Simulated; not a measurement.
# PtSe2 monolayer (2H): phonon inputs changed, part 2 of 2

Wanted: the effect of changed and faulty phonon settings on PtSe2 monolayer (2H).

DFT LDA, scalar-relativistic, plane waves, PAW; PAW set soft_1.

So far, highest frequency on the path or at a solved wavevector (cm⁻¹): step 3 (response at finite wavevector) 206.

## 5. Test: a typed displacement of 0.002 Å

The change under test: a typed displacement of 0.002 Å. A short step drowns in force noise and a long one picks up anharmonic terms. Against the base run the input also has finite displacements, to which this key belongs, in place of linear response, in a 2×2×1 supercell and a 18×18×1 k mesh.

This step: DFT LDA, scalar-relativistic, plane waves, PAW; PAW set soft_1.

The input, input.yaml:

```yaml
crystal:
  lattice:
    - [3.530137067, 0.0, 0.0]
    - [-1.7650685335, 3.0571883788, 0.0]
    - [0.0, 0.0, 30.46]
  atoms:
    - { symbol: Pt, position: [0.3333333333, 0.6666666667, 0.3282994091] }
    - { symbol: Se, position: [0.6666666667, 0.3333333333, 0.3767134983] }
    - { symbol: Se, position: [0.6666666667, 0.3333333333, 0.2798853198] }
  periodic: [true, true, false]
kpoints:
  mp_grid: { grid: [18, 18, 1] }
hamiltonian:
  xc: lda
  pseudopotentials: { kind: paw, paw: { folder: soft_1 }, xc_functional: pbe }
scf:
  occupations: { method: methfessel_paxton, width: 0.2 }
output:
  eigenvalues: true
phonons:
  method: fd
  supercell: [2, 2, 1]
  temperatures: { t_max: 1000, t_step: 50 }
  qpath:
    path:
      - [0.0, 0.0, 0.0]
      - [0.5, 0.0, 0.0]
      - [0.33333333, 0.33333333, 0.0]
      - [0.0, 0.0, 0.0]
    npoints: 10
  amplitude: 0.002
```

Run with:

```sh
$ dft run input.yaml --threads 8 --pin off --max-ram 16384MiB --backend cpu --events-out ev --progress --plain --runs-dir out
```

Numbers of over 12 decimals in the logs are rounded to 6 here.

What it wrote:

```text
[...]
Crystal: 12 atoms, lattice volume = 1314.933 Å³
Basis set: ecut = 420 eV, 25775 PW (Γ)
Bands: 120, of which v1, the nominal top of the filled ones, is band 100 counted from 1 (99 counted from 0)
Symmetry: 48 space group operations
k-points: 12 of 81 (time reversal used)
[...]
SCF iter   1: F=—  HF=-92049.716949 eV  |F-HF|=—  |Δ(HF+E_count)|=         —  Δρ=3.76e-8  dr2=2.19e-11  ethr=1.00e-12  ⟨swp⟩=3.1  Hψ=3575  notcnv=0
[...]
SCF iter   2: F=-92049.716949 eV  HF=-92049.716949 eV  |F-HF|=2.91e-11  |Δ(HF+E_count)|=  2.91e-11  S|Δr|=    0.00e0  Δρ=1.94e-8  dr2=4.69e-12  ethr=1.00e-12  ⟨swp⟩=6.2  Hψ=5517  notcnv=0
SCF 1 converged in 2 iterations: F = -92049.716949 eV  dr2 = 4.69e-12
[...]
Symmetry: 2 space group operations
k-points: 25 of 81 (time reversal used)
iter 1 solved again at ethr=6.64e-9 eV; its pass at ethr=3.10e-3 eV (dr2=1.33e-5 eV) is discarded
[...]
SCF iter   8: F=-92049.716939 eV  HF=-92049.716939 eV  |F-HF|=5.24e-10  |Δ(HF+E_count)|=  4.66e-10  S|Δr|=    0.00e0  Δρ=8.15e-9  dr2=1.61e-12  ethr=1.00e-12  ⟨swp⟩=10.5  Hψ=20023  notcnv=0
SCF 2 converged in 8 iterations: F = -92049.716939 eV  dr2 = 1.61e-12
[...]
SCF iter   3: F=-92049.716939 eV  HF=-92049.716939 eV  |F-HF|=9.46e-10  |Δ(HF+E_count)|=  2.33e-10  S|Δr|=    0.00e0  Δρ=8.45e-9  dr2=1.74e-12  ethr=1.00e-12  ⟨swp⟩=11.0  Hψ=20541  notcnv=0
SCF 3 converged in 3 iterations: F = -92049.716939 eV  dr2 = 1.74e-12
[...]
SCF iter   8: F=-92049.716934 eV  HF=-92049.716934 eV  |F-HF|=3.49e-10  |Δ(HF+E_count)|=  5.82e-11  S|Δr|=    0.00e0  Δρ=1.15e-8  dr2=2.96e-12  ethr=1.00e-12  ⟨swp⟩=9.8  Hψ=18392  notcnv=0
SCF 4 converged in 8 iterations: F = -92049.716934 eV  dr2 = 2.96e-12
[...]
SCF iter   5: F=-92049.716935 eV  HF=-92049.716935 eV  |F-HF|=0.00e0  |Δ(HF+E_count)|=  1.46e-10  S|Δr|=    0.00e0  Δρ=7.25e-9  dr2=1.34e-12  ethr=1.00e-12  ⟨swp⟩=10.2  Hψ=17460  notcnv=0
SCF 5 converged in 5 iterations: F = -92049.716935 eV  dr2 = 1.34e-12
SCF converged after 2 iterations
[...]
Free energy (F): -92049.716949 eV
[...]
Internal energy: -92049.712872 eV  (E = F + TS)
E sigma→0 (E₀):  -92049.715930 eV
Entropy (-TS):   -0.004077 eV (-0.340 meV/atom)
Fermi energy:    -4.962497 eV
[...]
--- Forces (eV/Å), atoms counted from 1 ---
  atom   1  Pt    -0.00000000    -0.00000000    -0.00000000
  atom   2  Se     0.00000000     0.00000000    -0.00001375
  atom   3  Se     0.00000000     0.00000000     0.00001375
  atom   4  Pt    -0.00000000    -0.00000000    -0.00000000
  atom   5  Se     0.00000000    -0.00000000    -0.00001375
  atom   6  Se     0.00000000     0.00000000     0.00001375
  atom   7  Pt    -0.00000000     0.00000000    -0.00000000
  atom   8  Se     0.00000000     0.00000000    -0.00001375
  atom   9  Se     0.00000000     0.00000000     0.00001375
  atom  10  Pt    -0.00000000     0.00000000    -0.00000000
  atom  11  Se     0.00000000    -0.00000000    -0.00001375
  atom  12  Se     0.00000000     0.00000000     0.00001375
  max |Σ_I F_I| component: 1.79e-16 eV/Å
--- Band table (eV; the first three rows and the last of 12) ---
  k-point 0: bands = [... 96 lower, -6.5325, -6.5325, -4.2479, -4.2479, -3.9839, -3.9839, -3.8311, -3.8311, ... 16 higher]
  k-point 1: bands = [... 96 lower, -6.3675, -6.3675, -4.4104, -4.2155, -4.1980, -4.0635, -3.9188, -3.8864, ... 16 higher]
  k-point 2: bands = [... 96 lower, -6.1202, -6.1202, -4.7835, -4.6344, -4.2852, -4.1583, -4.1258, -4.1173, ... 16 higher]
  k-point 11: bands = [... 96 lower, -5.6324, -5.6137, -5.6137, -5.6137, -5.1506, -5.1506, -5.1506, -4.5768, ... 16 higher]
  ° read free of the cell's end (the report's vacuum.weakly_bound_levels)
--- Phonons: 4 displaced members + reference (amplitude 0.002 Å, Σ member SCF iterations 24) ---
  symmetry images taken by strict's conditions (phonons.symmetry_images: auto; settled by no image being taken that strict refuses); asymmetry of the core-correction force 2.8e-6 eV/Å at the most on a site, 2.2e-5 eV/Å summed over every site of the supercell
  ASR residual: 7.485e-3 → 0.000e0 eV/Å²; symmetrization residual: 4.869e-5 eV/Å²
  largest component of a force at the reference: 1.4e-5 eV/Å
  ASR residual per site (eV/Å²): 7.48e-3 5.76e-3 5.76e-3
  Γ frequencies (cm⁻¹): 0.00 0.00 0.00 111.08 111.08 134.07 134.07 143.25 205.65
[...]
zero-point energy: 0.062954 eV/cell   skipped modes (ω ≤ 0): 3   left out of the sums: 8.33e-4 of the cell's modes: C_V's classical limit lies that fraction below 3 k_B per atom; for a crystal, a wire or a layer, F and S can be off by more, and a phonons.interpolated_qmesh denser along its periods is the remedy for the sampling
```

Wall time 6.4 min (8 threads of Arm Neoverse N1, shared host); peak memory 6.9 GiB.

Numbers from this step:

* atoms in the supercell: 12
* sum-rule residual before enforcement: 0.007485 eV/Å²
* lowest frequency on the path: 0 cm⁻¹
* highest frequency on the path or at a solved wavevector: 205.7 cm⁻¹
* mean frequency: 112.9 cm⁻¹
* highest optical mode at the zone centre (no LO-TO term): 205.7 cm⁻¹
* lowest optical zone-centre mode: 111.1 cm⁻¹
* zero-point energy per atom: 20.98 meV
* heat capacity at 300 K: 24.22 J/(mol atoms K)
* vibrational entropy at 300 K: 43.59 J/(mol atoms K)

Patterns of degenerate modes are one choice out of their space. The modes at Γ (shares of kinetic energy by element, %):

```tsv
mode	frequency (cm⁻¹)	symmetry	Pt %	Se %
1	0.0	acoustic	55	45
2	0.0	acoustic	55	45
3	0.0	acoustic	55	45
4	111.1	E''	0	100
5	111.1	E''	0	100
6	134.1	E'	45	55
7	134.1	E'	45	55
8	143.2	A2''	45	55
9	205.7	A1'	0	100
```

With finite displacements and a typed displacement of 0.002 Å in place of linear response, the modes at Γ move by up to 0.2 cm⁻¹.

## 6. Test: first element's mass doubled

The change under test: first element's mass doubled. Force constants stay, and frequencies scale with the masses. Against the base run the input also has a 2×2×1 q mesh and a 18×18×1 k mesh.

Changes to input.yaml since step 5:

```diff
@@ -20,4 +20,4 @@
 phonons:
-  method: fd
-  supercell: [2, 2, 1]
+  method: dfpt
+  qmesh: [2, 2, 1]
   temperatures: { t_max: 1000, t_step: 50 }
@@ -30,2 +30,2 @@
     npoints: 10
-  amplitude: 0.002
+  masses: [{ species: Pt, mass: 390.168 }]
```

What it wrote:

```text
[...]
Crystal: 3 atoms, lattice volume = 328.733 Å³
Basis set: ecut = 420 eV, 6371 PW (Γ), exchange–correlation on 48×48×432 points (8 copies of the dense FFT grid, shifted against one another)
Bands: 30, of which v1, the nominal top of the filled ones, is band 25 counted from 1 (24 counted from 0)
Symmetry: 12 space group operations
k-points: 37 of 324 (irreducible under 6 space group operations, time reversal used)
[...]
SCF iter   1: F=—  HF=-23013.073190 eV  |F-HF|=—  |Δ(HF+E_count)|=         —  Δρ=2.98e-2  dr2=3.09e0  ethr=3.10e-3  ⟨swp⟩=12.9  Hψ=6723  notcnv=0
[...]
SCF iter  12: F=-23012.429224 eV  HF=-23012.429224 eV  |F-HF|=1.82e-11  |Δ(HF+E_count)|=  6.18e-11  S|Δr|=    0.00e0  Δρ=9.48e-9  dr2=5.58e-13  ethr=1.00e-12  ⟨swp⟩=8.0  Hψ=5886  notcnv=0
SCF 1 converged in 12 iterations: F = -23012.429224 eV  dr2 = 5.58e-13
[...]
WARN: eigensolver did not converge (k=5): 1 band(s) unlocked after 2 eigensolves, warm-restarted (20 sweeps on the last) at ethr=2.27e-12 eV (storage-precision floor; scheduled 1.00e-12 eV) (lowest unlocked band 29, counted from 0; max residual 8.52e-6 eV among the unlocked bands, 8.52e-6 eV over every band; other slots of this pass that fall short are told together in one closing line; warning suppressed until the next SCF loop or pass starts)
WARN: eigensolver did not converge in 22 slots of this pass, the one above among them; of largest residual over every band (k=29): 1 band(s) unlocked (lowest unlocked band 29, counted from 0; max residual 3.97e-2 eV among the unlocked bands, 3.97e-2 eV over every band); of lowest unlocked band (k=5): band 29
[...]
SCF converged after 12 iterations
[...]
Free energy (F): -23012.429224 eV
[...]
Internal energy: -23012.428205 eV  (E = F + TS)
E sigma→0 (E₀):  -23012.428969 eV
Entropy (-TS):   -0.001019 eV (-0.340 meV/atom)
Fermi energy:    -4.962521 eV
[...]
--- Band table (eV; the first three rows and the last of 37) ---
  k-point 0: bands = [... 21 lower, -7.6484, -6.7579, -4.2479, -4.2479, -3.9839, -3.9839, -2.1824, -0.4585, ... 1 higher]
  k-point 1: bands = [... 21 lower, -7.6834, -6.7038, -4.4104, -4.2155, -4.1981, -4.0635, -1.9365 (-1.9365°), -0.3993, ... 1 higher]
  k-point 2: bands = [... 21 lower, -7.7913, -6.5778, -4.7836, -4.6344, -4.2852, -4.1259, -1.4232 (-1.4232°), -0.2399, ... 1 higher]
  k-point 36: bands = [... 21 lower, -8.6730, -8.2197, -7.9915, -5.6324, -4.5768, -3.6543, -0.5118, -0.1364, ... 1 higher]
  ° read free of the cell's end (the report's vacuum.weakly_bound_levels)
[...]
ASR residual: 4.177e-5 → 0.000e0 eV/Å²; symmetrization residual: 6.798e-6 eV/Å²
[...]
ASR residual per site (eV/Å²): 1.84e-5 3.34e-5 4.18e-5
  Γ frequencies (cm⁻¹): 0.00 0.00 0.00 111.24 111.24 118.13 118.13 126.21 205.66
--- Phonons (arbitrary-q DFPT): 2 irreducible q on the 2×2×1 mesh ---
[...]
interpolated dispersion: 31 rows × 9 modes
[...]
```

The job ended after 6.2 min (8 threads; peak memory 2.5 GiB; 48 min of CPU time).

This step gave:

```
sum-rule residual before enforcement                       : 4.18e-5 eV/Å²
mean frequency                                             : 104.5 cm⁻¹
lowest optical zone-centre mode                            : 111.2 cm⁻¹
lowest mode on the q mesh (acoustic modes at Γ apart)      : 40.07 cm⁻¹
zero-point energy per atom                                 : 19.42 meV
heat capacity at 300 K                                     : 24.30 J/(mol atoms K)
vibrational entropy at 300 K                               : 46.41 J/(mol atoms K)
edges of the widest gap between branches, on path and mesh : 57.4, 97 cm⁻¹
```

Frequencies (cm⁻¹) solved at each irreducible wavevector; negative means imaginary. Frequencies by wavevector, by row:

```tsv
q in reciprocal lattice units	star	mode 1	mode 2	mode 3	mode 4	mode 5	mode 6	mode 7	mode 8	mode 9
0 0 0	1	0	0	0	111.2	111.2	118.1	118.1	126.2	205.7
0 -0.5 0	3	40.1	44.4	54.1	97	131	133.5	137.6	145.6	181.1
```

With first element's mass doubled the lowest optical mode at Γ goes from 111.2 to 111.2 cm⁻¹ and the highest from 205.7 to 205.7 cm⁻¹.

## 7. Outcome

```yaml
highest_optical_mode_at_the_zone_centre_no_lo_to_term_base: 206 cm⁻¹
lowest_optical_zone_centre_mode_base: 112 cm⁻¹
highest_optical_mode_at_the_zone_centre_no_lo_to_term_a_typed_displacement_of_0p002_a: 206 cm⁻¹
lowest_optical_zone_centre_mode_a_typed_displacement_of_0p002_a: 111 cm⁻¹
highest_optical_mode_at_the_zone_centre_no_lo_to_term_first_element_s_mass_doubled: 206 cm⁻¹
lowest_optical_zone_centre_mode_first_element_s_mass_doubled: 111 cm⁻¹
```

What this shows: With Anderson mixing at beta 1.5 the run was refused at the start: mixing far too strong. With finite displacements and a typed displacement of 0.002 Å in place of linear response, the modes at Γ move by up to 0.2 cm⁻¹. With first element's mass doubled the lowest optical mode at Γ goes from 111.2 to 111.2 cm⁻¹ and the highest from 205.7 to 205.7 cm⁻¹. With no gap, or one that is small against the smearing, the frequencies hang on the k mesh and the smearing, most of all near Kohn anomalies. In a sheet or slab the interpolated bending branch near Γ is rough, since the rotational sum rule isn't imposed. Spin-orbit coupling is left out, which can matter for the heavy elements here. The PAW files were made for PBE and serve the other functionals too. The starting cell was built on a prototype and not taken from a measurement. These are harmonic frequencies at zero temperature: anharmonic shifts, linewidths and thermal expansion are left out.

[Logs are printed without paths, hosts, clocks, repeated set-up lines and the standing remarks that a program may print on its own settings, such as how far it seeks lower states.]

[Hosts, paths, dates, database ids (printed as entryN), source tags and the programs' standing remarks are cut or masked in the printed files.]
